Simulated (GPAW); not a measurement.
# Hf2CCl2 MXene monolayer in an electric field, part 3 of 3

How does Hf2CCl2 MXene monolayer screen a perpendicular field?

GPAW 26.7.0; GPAW, PAW setups; layer in a repeated cell with vacuum, relaxation of atoms and in-plane cell (the session's first sound run).

So far. Step 8 (In a field): The dipole is now 0.0396 e Å, against 2.1e-4 in the run without a field. Step 9 (Field on): The dipole is now 0.0793 e Å, against 2.1e-4 in the run without a field.

## Step 10: In a field

Level of this step: GPAW, PAW setups; slab in vacuum (GPAW).

Contents of run.py:

```python
import json
import numpy as np
from ase import Atoms
from gpaw import GPAW, PW
from gpaw.external import ConstantElectricField

slab = Atoms(
    ['Cl', 'Hf', 'C', 'Hf', 'Cl'],
    positions=[
        [-0.00000, 1.96813, 7.00000],
        [1.70444, 0.98406, 8.79013],
        [-0.00000, -0.00000, 9.95976],
        [-0.00000, 1.96813, 11.12939],
        [1.70444, 0.98406, 12.91952]],
    cell=[[3.40889, -0.0, 0.0], [-1.70444, 2.95218, 0.0], [0.0, 0.0, 19.9195]],
    pbc=[True, True, False])

slab.calc = GPAW(mode=PW(500), xc='PBE', kpts={'size': (12, 12, 1), 'gamma': True},
                 occupations={'name': 'fermi-dirac', 'width': 0.05}, nbands='160%',
                 convergence={'density': 1e-05}, maxiter=200,
                 poissonsolver={'dipolelayer': 'xy'},
                 external=ConstantElectricField(0.3, [0, 0, 1]),
                 symmetry={'tolerance': 1e-3}, txt='slab.txt')
result = {}
energy = slab.get_potential_energy()
fermi = slab.calc.get_fermi_level()
v = slab.calc.get_electrostatic_potential().mean((0, 1)) - fermi
n = slab.calc.get_pseudo_density().mean((0, 1))
L = slab.cell[2, 2]
z = np.arange(len(v)) * L / len(v)
low, high = slab.positions[:, 2].min(), slab.positions[:, 2].max()
below, above = np.interp([low - 4.8, high + 4.8], z, v)
slopes = [np.interp(x, z, np.gradient(v, z)) for x in (low - 4.8, high + 4.8)]
eps = np.array([[slab.calc.get_eigenvalues(k, s) for k in range(len(slab.calc.get_ibz_k_points()))]
                for s in range(slab.calc.get_number_of_spins())]) - fermi
top, bottom = eps[eps < 0].max(), eps[eps > 0].min()
dipole = slab.get_dipole_moment()[2]
print(f'energy {energy:.4f} eV, Fermi level {fermi:.4f} eV, dipole {dipole:.5f} e A')
print(f'potential 4.8 A off the faces, from the Fermi level: lower {below:.4f} eV, upper {above:.4f} eV')
print(f'slope of the potential there: lower {slopes[0]:.5f}, upper {slopes[1]:.5f} eV/A')
print(f'nearest levels on the mesh: {top:.4f} and {bottom:.4f} eV')
print('magnetic moment', round(slab.get_magnetic_moment(), 3))
result.update(energy=energy, fermi=fermi, dipole=dipole, below=below, above=above, slopes=slopes, edges=[top, bottom],
              z=z.tolist(), v=v.tolist(), n=n.tolist(), positions=slab.positions.tolist(),
              forces=slab.get_forces(apply_constraint=False).tolist(), moments=slab.get_magnetic_moments().tolist())
json.dump(result, open('result.json', 'w'))
```

Run with:

```bash
> OMP_NUM_THREADS=1 OPENBLAS_NUM_THREADS=1 python run.py
```

Log:

```text
energy -35.1234 eV, Fermi level 1.7613 eV, dipole 0.11895 e A
potential 4.8 A off the faces, from the Fermi level: lower 4.9778 eV, upper 2.8391 eV
slope of the potential there: lower 0.00001, upper -0.00003 eV/A
nearest levels on the mesh: -0.1914 and 0.0462 eV
magnetic moment 0.0
```

Wall time 2.5 min (1 thread of AMD EPYC 9R14 (Zen 4), shared host); peak memory 0.56 GiB.

The electrostatic potential energy of an electron (without an applied field's), less the Fermi level, planar mean oscillates, so the rows of the table below give means over windows of 1 Å about each position, cut where the curve ends. Its maxima inside the range that stand out by 2 % of the span (Å: eV): 2.3: 4.98, 7.8: -3.81, 9.6: -8.49, 10.3: -8.72, 12.1: -4.99. Its minima: 7.0: -16.5, 8.8: -20.0, 10.0: -11.5, 11.1: -20.7, 12.9: -18.1.

Electrostatic potential energy of an electron (without an applied field's), less the Fermi level, planar mean against z; means over each step:

z (Å), electrostatic potential energy of an electron (without an applied field's), less the Fermi level, planar mean (eV) and a bar from the least value:
```
        0        4.6 #############################
        1        5.0 ##############################
        2        5.0 ##############################
        3        5.0 ##############################
        4        5.0 ##############################
        5        4.9 ##############################
        6        2.6 ###########################
        7      -11.2 ########
        8       -7.5 #############
        9      -15.8 ##
       10       -9.8 ##########
       11      -16.9 
       12       -7.9 ############
       13      -12.4 ######
       14        1.1 #########################
       15        2.8 ###########################
       16        2.8 ###########################
       17        2.8 ###########################
       18        2.8 ###########################
       19        2.8 ###########################
```

The dipole is now 0.119 e Å, against 2.1e-4 in the run without a field.

## Step 11: The series

The members are put on one axis.

This step: induced dipole against applied field (GPAW 26.7.0).

The dipole along the normal by field:

```
field (V/Å)  dipole along the normal (e·Å)
     -0.200                        -0.0793
     -0.100                        -0.0396
     -0.050                        -0.0198
      0.000                         2.1e-4
      0.050                         0.0198
      0.100                         0.0396
      0.200                         0.0793
      0.300                          0.119
```

## Step 12: A changed run

One more run, with changed settings.

This step: GPAW, PAW setups; slab in vacuum (GPAW 26.7.0).

run.py, as its differences from that of step 10:

```diff
@@ -4,3 +4,2 @@
 from gpaw import GPAW, PW
-from gpaw.external import ConstantElectricField
 
@@ -15,3 +14,3 @@
     cell=[[3.40889, -0.0, 0.0], [-1.70444, 2.95218, 0.0], [0.0, 0.0, 19.9195]],
-    pbc=[True, True, False])
+    pbc=[True, True, True])
 
@@ -19,5 +18,4 @@
                  occupations={'name': 'fermi-dirac', 'width': 0.05}, nbands='160%',
-                 convergence={'density': 1e-05}, maxiter=200,
+                 convergence={'density': 1e-05}, maxiter=50,
                  poissonsolver={'dipolelayer': 'xy'},
-                 external=ConstantElectricField(0.3, [0, 0, 1]),
                  symmetry={'tolerance': 1e-3}, txt='slab.txt')
```

Log:

```text
AssertionError
```

The job ended after 0.94 s (1 thread; peak memory 0.15 GiB).

The input was rejected at the start.

The fault put into the input: a dipole layer in a cell that repeats along the normal (pbc_z = true).

## Step 13: Results

* work function, upper and lower face: 3.901 and 3.907 eV
* dipole along the normal: 2.1e-4 e Å, near the numerical noise
* induced dipole per field: 0.396 e Å per V/Å
* out-of-plane polarisability per area, α/(ε0 A): 7.13 Å

The field induces 0.396 e Å per V/Å, a polarisable thickness α/(ε0 A) of 7.13 Å beside 5.92 Å between the outermost nuclei. A perfect conductor would give the distance between its two image planes; a dielectric of thickness t gives t(1 - 1/ε). The induced dipole is linear in the field over this range. The starting lattice was a guess from atomic radii; the relaxation moved it by 4 %. The small printed dipole stands for a step of -3.7 meV from the lower to the upper face, and the probes find -6.0 meV; values this small are near the numerical noise of both. The layer's cell and atoms come from the relaxation; spin-orbit coupling and temperature are left out.

[Logs are printed without paths, hosts, clocks, repeated set-up lines and the standing remarks that a program may print on its own settings, such as how far it seeks lower states.]

[Hosts, paths, dates, database ids (printed as entryN), source tags and the programs' standing remarks are cut or masked in the printed files.]
